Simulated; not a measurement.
# A low-energy model for FeI2 (1T sheet): bands, U and J, part 2 of 3

Wanted: the parameters of a Hubbard-Kanamori model for FeI2 (1T sheet).

Non-magnetic PBEsol, then constrained RPA, plane waves, PAW.

So far. Step 2 (PBEsol bands and orbital weights): The gap is indirect, with the least direct gap 0.07 eV higher. Step 3 (Constrained RPA: Fe eg, bands c1 to c2, 6×6×1 mesh …): On the Fe eg shell, screening brings the on-site interaction from 12.2 eV down to U = 1.64 eV.

## (4) Constrained RPA: Fe t2g, bands v3 to v1, 6×6×1 mesh, medium accuracy

Level of this step: constrained RPA on PBEsol, plane waves, PAW.

File input.yaml:

```yaml
crystal:
  lattice:
    - [0.0, 2.67961733, 2.67961733]
    - [2.67961733, -2.67961733, 0.0]
    - [17.65698339, 17.65698339, -17.65698339]
  atoms:
    - { symbol: Fe, position: [0.0, 0.0, 0.3170311585] }
    - { symbol: I, position: [0.3333333333, 0.6666666667, 0.3614198173] }
    - { symbol: I, position: [0.6666666667, 0.3333333333, 0.2726424996] }
  periodic: [true, true, false]
kpoints:
  mp_grid: { grid: [6, 6, 1] }
hamiltonian:
  xc: pbesol
scf:
  occupations: { method: gaussian, width: 0.08 }
  n_extra_bands: 19
  max_iter: 150
  lower_state_search: "off"
output:
  crpa:
    kmesh: [6, 6, 1]
    target_bands: [v3, v1]
    projections: [{ species: Fe, l: d, shell: 3, orbitals: [dxz, dyz, dxy] }]
  local_orbitals:
    kmesh: [12, 12, 1]
    orbitals: [{ species: Fe, l: d, shell: 3, orbitals: [dxz, dyz, dxy] }]
    window: { bands: [v3, v1] }
    seedname: lo
```

Launch:

```sh
> dft run input.yaml --threads 8 --pin off --max-ram 14745MiB --backend cpu --events-out ev --progress --plain --runs-dir out
```

Numbers of over 12 decimals in the logs are rounded to 6 here.

Log:

```text
[...]
Crystal: 3 atoms, lattice volume = 380.350 Å³
Basis set: ecut = 420 eV, 7459 PW (Γ)
Bands: 44, of which v1, the nominal top of the filled ones, is band 25 counted from 1 (24 counted from 0)
Symmetry: 12 space group operations
[...]
k-points: 7 of 36
[...]
SCF iter   1: F=—  HF=-19313.332699 eV  |F-HF|=—  |Δ(HF+E_count)|=         —  Δρ=5.40e-3  dr2=5.87e-2  ethr=1.77e-3  ⟨swp⟩=12.7  Hψ=2171  notcnv=0  defer=55
[...]
SCF iter   8: F=-19313.316923 eV  HF=-19313.316923 eV  |F-HF|=1.65e-8  |Δ(HF+E_count)|=   3.25e-7  Δρ=3.86e-6  dr2=4.66e-8  ethr=2.00e-10  ⟨swp⟩=22.7  Hψ=2689  notcnv=0
SCF 1 converged in 8 iterations: F = -19313.316923 eV  dr2 = 4.66e-8
[...]
cRPA screening: q 1/36
cRPA screening: q 2/36
cRPA screening: q 8/36 (q-point 3)
cRPA screening: q 14/36 (q-point 4)
cRPA screening: q 17/36 (q-point 8)
cRPA screening: q 23/36 (q-point 9)
cRPA screening: q 35/36 (q-point 15)
SCF converged after 8 iterations
Free energy (F): -19313.316923 eV
[...]
Internal energy: -19313.316923 eV  (E = F + TS)
E sigma→0 (E₀):  -19313.316923 eV
Fermi energy:    -4.031097 eV
[...]
--- Band table (eV; the first three rows and the last of 7) ---
  k-point 0: bands = [... 21 lower, -5.6915, -5.1847, -5.1847, -4.6808, -2.7513, -2.7513, -0.7741 (-0.7746°), -0.5922 (-0.5928°), ... 15 higher]
  k-point 1: bands = [... 21 lower, -6.1681, -5.0847, -4.6865, -4.4296, -3.5709, -3.0017, -0.2855 (-0.2865°), -0.0896 (-0.0923°), ... 15 higher]
  k-point 2: bands = [... 21 lower, -6.7412, -5.1810, -4.6583, -4.5203, -3.4109, -3.0510, -0.7981, 0.5055 (0.5054°), ... 15 higher]
  k-point 6: bands = [... 21 lower, -7.5292, -4.9957, -4.5554, -4.5554, -3.5621, -3.5621, 0.2691, 1.7644, ... 15 higher]
  ° read free of the cell's end (the report's vacuum.weakly_bound_levels)
[...]
χ-basis size per q: N_G = 1342..1427
[...]
Site 0, 3D, 3 of 5 d orbitals (Wannier functions 1, 2, 3; wannier90's mr 2, 3, 5):
      screened: U = 2.1391 eV, U' = 1.3629 eV, J = 0.3645 eV
      screened, to within: U = 4.2e-3 eV, U' = 4.2e-3 eV, J = 7.8e-4 eV
      bare: V = 17.0008 eV, V' = 15.7807 eV, J = 0.5849 eV
[...]
```

It took 3.4 min on 8 threads of Arm Neoverse V1, shared host; peak memory 3 GiB.

This step gave:

```yaml
u: 2.139 eV
u_prime_inter_orbital: 1.363 eV
j: 0.3645 eV
bare_v: 17.00 eV
bare_j: 0.5849 eV
stated_bound_on_u: 0.004184 eV
u_over_bare_v: 0.1258
electrons_in_the_window: 6
head_of_the_constrained_inverse_dielectric_matrix: 0.4582
least_eigenvalue_of_the_projection_s_overlap: 0.7121
target_functions: 3
bands_in_the_sums: 50
r_m_s_miss_of_the_model_bands: 0.004333 eV
width_of_the_target_bands: 0.8070 eV
weight_of_the_projected_orbitals_in_the_window: 0.8913
```

On the Fe t2g shell, screening brings the on-site interaction from 17.0 eV down to U = 2.14 eV.

Kanamori averages over each shell's functions. Crpa shells, by row:

| site | element | shell | orbitals | U (eV) | U' (eV) | J (eV) | bare V (eV) | bare V' (eV) | bare J (eV) | bound on U (eV) |
| --- | --- | --- | --- | --- | --- | --- | --- | --- | --- | --- |
| 1 | Fe | 3D | 3 | 2.139 | 1.363 | 0.3645 | 17 | 15.78 | 0.5849 | 0.004184 |

Density-density elements U_iijj, eV. U matrix, by row:

| orbital | Fe1 dxz | Fe1 dyz | Fe1 dxy |
| --- | --- | --- | --- |
| Fe1 dxz | 2.139 | 1.363 | 1.363 |
| Fe1 dyz | 1.363 | 2.139 | 1.363 |
| Fe1 dxy | 1.363 | 1.363 | 2.139 |

Exchange elements U_ijji, eV. J matrix, by row:

| orbital | Fe1 dxz | Fe1 dyz | Fe1 dxy |
| --- | --- | --- | --- |
| Fe1 dxz | - | 0.365 | 0.365 |
| Fe1 dyz | 0.365 | - | 0.365 |
| Fe1 dxy | 0.365 | 0.365 | - |

Projected local orbitals of the target window. Electronic bands along the path, in eV, zero at the Fermi level; # counts the bands kept:

| point | #1 | #2 | #3 |
| --- | --- | --- | --- |
| Γ | -1.15 | -1.15 | -0.65 |
| halfway | -1.11 | -0.58 | -0.39 |
| M | -1.19 | -0.73 | -0.71 |
| halfway | -0.96 | -0.66 | -0.62 |
| K | -0.96 | -0.52 | -0.52 |
| halfway | -0.93 | -0.53 | -0.47 |
| Γ | -1.15 | -1.15 | -0.65 |

The same for Kohn-Sham, solved directly:

| point | #1 | #2 | #3 |
| --- | --- | --- | --- |
| Γ | -1.15 | -1.15 | -0.65 |
| M | -1.19 | -0.73 | -0.71 |
| K | -0.96 | -0.52 | -0.52 |
| Γ | -1.15 | -1.15 | -0.65 |

The first set of electronic bands as a text plot (rows in eV):

```
   -0.4 |     ******                                  *****
   -0.4 |           **
   -0.5 |                                    *****  **     **
   -0.5 |   **        **              ***  **     **
   -0.5 |                            *  ***         **
   -0.6 |         **                * **   **         ***
   -0.6 | **    **  **  **         * *            **         ***
   -0.6 |*            **            *                           *
   -0.7 |               ****    ****         **          **
   -0.7 |     **          ********             ***
   -0.7 |                   ***
   -0.8 |
   -0.8 |
   -0.8 |   **                                 ***         **
   -0.9 |
   -0.9 |                                    **   **
   -0.9 |                           ****   **       **
   -1.0 |                          *    ***           *******
   -1.0 |                         *
   -1.0 | ******                **                           ***
   -1.1 |       **
   -1.1 | **      **           *
   -1.1 |*          **                                          *
   -1.2 |             *********
         Γ                   M           K                      Γ
```

Onsite levels, by row:

| orbital | level less Fermi level (eV) |
| --- | --- |
| Fe1 dxz | -0.7283 |
| Fe1 dyz | -0.7283 |
| Fe1 dxy | -0.7283 |

Largest distinct elements between sites. Hoppings, by row:

| from | to | cell | distance (Å) | t (eV) |
| --- | --- | --- | --- | --- |
| Fe1 dxy | Fe1 dxy | 0 2 0 | 7.579 | -0.0793 |
| Fe1 dyz | Fe1 dyz | 1 0 0 | 3.79 | -0.0711 |
| Fe1 dxz | Fe1 dxy | -1 0 0 | 3.79 | -0.0551 |
| Fe1 dxz | Fe1 dxz | 0 1 0 | 3.79 | 0.0387 |
| Fe1 dxz | Fe1 dxy | 1 2 0 | 6.564 | 0.036 |
| Fe1 dxy | Fe1 dxy | 0 -3 0 | 11.37 | -0.0161 |
| Fe1 dxz | Fe1 dxy | 0 -1 0 | 3.79 | -0.0126 |
| Fe1 dyz | Fe1 dyz | 4 0 0 | 15.16 | -0.0083 |
| Fe1 dxz | Fe1 dxy | 2 2 0 | 7.579 | -0.0079 |
| Fe1 dxy | Fe1 dxz | 1 -2 0 | 10.03 | -0.0076 |
| Fe1 dyz | Fe1 dyz | -2 1 0 | 10.03 | -0.0063 |
| Fe1 dxy | Fe1 dxz | 1 -1 0 | 6.564 | -0.0045 |

## (5) Constrained RPA: Fe d, bands v3 to c2, 6×6×1 mesh, medium accuracy

input.yaml, the sections that differ from step 4:

```yaml
output:
  crpa:
    kmesh: [6, 6, 1]
    target_bands: [v3, c2]
    projections: [{ species: Fe, l: d, shell: 3 }]
  local_orbitals:
    kmesh: [12, 12, 1]
    orbitals: [{ species: Fe, l: d, shell: 3 }]
    window: { bands: [v3, c2] }
    seedname: lo
# crystal, kpoints, hamiltonian, scf: as in step 4
```

Log:

```text
[...]
Crystal: 3 atoms, lattice volume = 380.350 Å³
Basis set: ecut = 420 eV, 7459 PW (Γ)
Bands: 44, of which v1, the nominal top of the filled ones, is band 25 counted from 1 (24 counted from 0)
Symmetry: 12 space group operations
[...]
k-points: 7 of 36
[...]
SCF iter   1: F=—  HF=-19313.332699 eV  |F-HF|=—  |Δ(HF+E_count)|=         —  Δρ=5.40e-3  dr2=5.87e-2  ethr=1.77e-3  ⟨swp⟩=12.7  Hψ=2171  notcnv=0  defer=55
[...]
SCF iter   8: F=-19313.316923 eV  HF=-19313.316923 eV  |F-HF|=1.65e-8  |Δ(HF+E_count)|=   3.25e-7  Δρ=3.86e-6  dr2=4.66e-8  ethr=2.00e-10  ⟨swp⟩=22.7  Hψ=2689  notcnv=0
SCF 1 converged in 8 iterations: F = -19313.316923 eV  dr2 = 4.66e-8
[...]
cRPA screening: q 1/36
cRPA screening: q 2/36
cRPA screening: q 8/36 (q-point 3)
cRPA screening: q 14/36 (q-point 4)
cRPA screening: q 17/36 (q-point 8)
cRPA screening: q 23/36 (q-point 9)
cRPA screening: q 35/36 (q-point 15)
SCF converged after 8 iterations
Free energy (F): -19313.316923 eV
[...]
Internal energy: -19313.316923 eV  (E = F + TS)
E sigma→0 (E₀):  -19313.316923 eV
Fermi energy:    -4.031097 eV
[...]
--- Band table (eV; the first three rows and the last of 7) ---
  k-point 0: bands = [... 21 lower, -5.6915, -5.1847, -5.1847, -4.6808, -2.7513, -2.7513, -0.7741 (-0.7746°), -0.5922 (-0.5928°), ... 15 higher]
  k-point 1: bands = [... 21 lower, -6.1681, -5.0847, -4.6865, -4.4296, -3.5709, -3.0017, -0.2855 (-0.2865°), -0.0896 (-0.0923°), ... 15 higher]
  k-point 2: bands = [... 21 lower, -6.7412, -5.1810, -4.6583, -4.5203, -3.4109, -3.0510, -0.7981, 0.5055 (0.5054°), ... 15 higher]
  k-point 6: bands = [... 21 lower, -7.5292, -4.9957, -4.5554, -4.5554, -3.5621, -3.5621, 0.2691, 1.7644, ... 15 higher]
  ° read free of the cell's end (the report's vacuum.weakly_bound_levels)
[...]
χ-basis size per q: N_G = 1342..1427
[...]
Site 0, 3D, 5 of 5 d orbitals (Wannier functions 1, 2, 3, 4, 5; wannier90's mr 1, 2, 3, 4, 5):
      screened: U = 3.4502 eV, U' = 2.6297 eV, J = 0.4023 eV
      screened d-shell averages: U_bar = F0 = 2.7938 eV, J_bar = 0.5664 eV
      screened, to within: U = 9.5e-3 eV, U' = 9.4e-3 eV, J = 8.1e-4 eV
      screened d-shell averages, to within: U_bar = 8.2e-3 eV, J_bar = 1.2e-3 eV
      bare: V = 16.5440 eV, V' = 15.3430 eV, J = 0.5199 eV
      bare d-shell averages: V_bar = F0 = 15.5832 eV, J_bar = 0.7601 eV
[...]
```

The job ended after 5.9 min (8 threads; peak memory 3.2 GiB; 45 min of CPU time).

Numbers from this step:

```
U                                                 : 3.450 eV
U prime (inter-orbital)                           : 2.630 eV
J                                                 : 0.4023 eV
bare V                                            : 16.54 eV
bare J                                            : 0.5199 eV
stated bound on U                                 : 0.009412 eV
U over bare V                                     : 0.2085
electrons in the window                           : 6
head of the constrained inverse dielectric matrix : 0.6135
least eigenvalue of the projection's overlap      : 0.5219
target functions                                  : 5
bands in the sums                                 : 54
r.m.s. miss of the model bands                    : 0.003147 eV
width of the target bands                         : 2.469 eV
weight of the projected orbitals in the window    : 0.7756
```

On the Fe d shell, screening brings the on-site interaction from 16.5 eV down to U = 3.45 eV.

Kanamori averages over each shell's functions. Crpa shells, by row:

| site | element | shell | orbitals | U (eV) | U' (eV) | J (eV) | bare V (eV) | bare V' (eV) | bare J (eV) | bound on U (eV) |
| --- | --- | --- | --- | --- | --- | --- | --- | --- | --- | --- |
| 1 | Fe | 3D | 5 | 3.45 | 2.63 | 0.4023 | 16.54 | 15.34 | 0.5199 | 0.009412 |

Density-density elements U_iijj, eV. U matrix, by row:

| orbital | Fe1 dz2 | Fe1 dxz | Fe1 dyz | Fe1 dx2-y2 | Fe1 dxy |
| --- | --- | --- | --- | --- | --- |
| Fe1 dz2 | 2.981 | 2.7 | 2.7 | 2.234 | 2.425 |
| Fe1 dxz | 2.7 | 3.763 | 2.804 | 2.517 | 2.804 |
| Fe1 dyz | 2.7 | 2.804 | 3.763 | 2.517 | 2.804 |
| Fe1 dx2-y2 | 2.234 | 2.517 | 2.517 | 2.981 | 2.792 |
| Fe1 dxy | 2.425 | 2.804 | 2.804 | 2.792 | 3.763 |

Exchange elements U_ijji, eV. J matrix, by row:

| orbital | Fe1 dz2 | Fe1 dxz | Fe1 dyz | Fe1 dx2-y2 | Fe1 dxy |
| --- | --- | --- | --- | --- | --- |
| Fe1 dz2 | - | 0.313 | 0.313 | 0.374 | 0.463 |
| Fe1 dxz | 0.313 | - | 0.49 | 0.413 | 0.49 |
| Fe1 dyz | 0.313 | 0.49 | - | 0.413 | 0.49 |
| Fe1 dx2-y2 | 0.374 | 0.413 | 0.413 | - | 0.263 |
| Fe1 dxy | 0.463 | 0.49 | 0.49 | 0.263 | - |

Projected local orbitals of the target window. Electronic bands along the path, in eV, zero at the Fermi level; v1 is the highest filled band, c1 the lowest empty one:

| point | v3 | v2 | v1 | c1 | c2 |
| --- | --- | --- | --- | --- | --- |
| Γ | -1.15 | -1.15 | -0.65 | 1.28 | 1.28 |
| halfway | -1.11 | -0.58 | -0.39 | 0.38 | 0.96 |
| M | -1.19 | -0.73 | -0.71 | 0.97 | 1.05 |
| halfway | -0.96 | -0.66 | -0.62 | 0.53 | 0.82 |
| K | -0.96 | -0.52 | -0.52 | 0.47 | 0.47 |
| halfway | -0.93 | -0.53 | -0.47 | 0.40 | 0.65 |
| Γ | -1.15 | -1.15 | -0.65 | 1.28 | 1.28 |

The same for Kohn-Sham, solved directly:

| point | v3 | v2 | v1 | c1 | c2 |
| --- | --- | --- | --- | --- | --- |
| Γ | -1.15 | -1.15 | -0.65 | 1.28 | 1.28 |
| M | -1.19 | -0.73 | -0.71 | 0.97 | 1.05 |
| K | -0.96 | -0.52 | -0.52 | 0.47 | 0.47 |
| Γ | -1.15 | -1.15 | -0.65 | 1.28 | 1.28 |

The first set of electronic bands as a text plot (rows in eV):

```
    1.2 |+++                                                 ++++
    1.1 | ++++                                             +++++
    1.0 |     ++++    +++++++++
    0.9 |         ++++    +++++++++
    0.8 |   ++          ++      ++ +         +++++++     ++
    0.7 |             ++            ++                     ++
    0.6 |                         +   ++   ++       +++++
    0.5 |     ++    ++             +    +++           +++++
    0.4 |       ++++                +++++  ++       ++
    0.3 |                                    +++++++
    0.2 |
    0.1 |
    0.0 |
   -0.1 |
   -0.2 |
   -0.3 |
   -0.4 |     ********                                *******
   -0.5 |   **        **             *****************
   -0.6 |***    **********        ****     **     **  *****  ****
   -0.7 |     **        ***********          *****
   -0.8 |   **                                 ***         **
   -0.9 |                          ************   ***********
   -1.0 | ********              ***                          ***
   -1.1 |***      **************                                *
         Γ                   M           K                      Γ
```

(Part 2 of 3 ends here.)

[Paths, hosts, dates, memory and timing lines, banners, echoed tables and standing remarks are left out of the program output.]

[Logs are printed without paths, hosts, clocks, repeated set-up lines and the standing remarks that a program may print on its own settings, such as how far it seeks lower states.]

[Runs of the session that timed out or met a known fault of the program may be left out.]

[Hosts, paths, dates, database ids (printed as entryN), source tags and the programs' standing remarks are cut or masked in the printed files.]
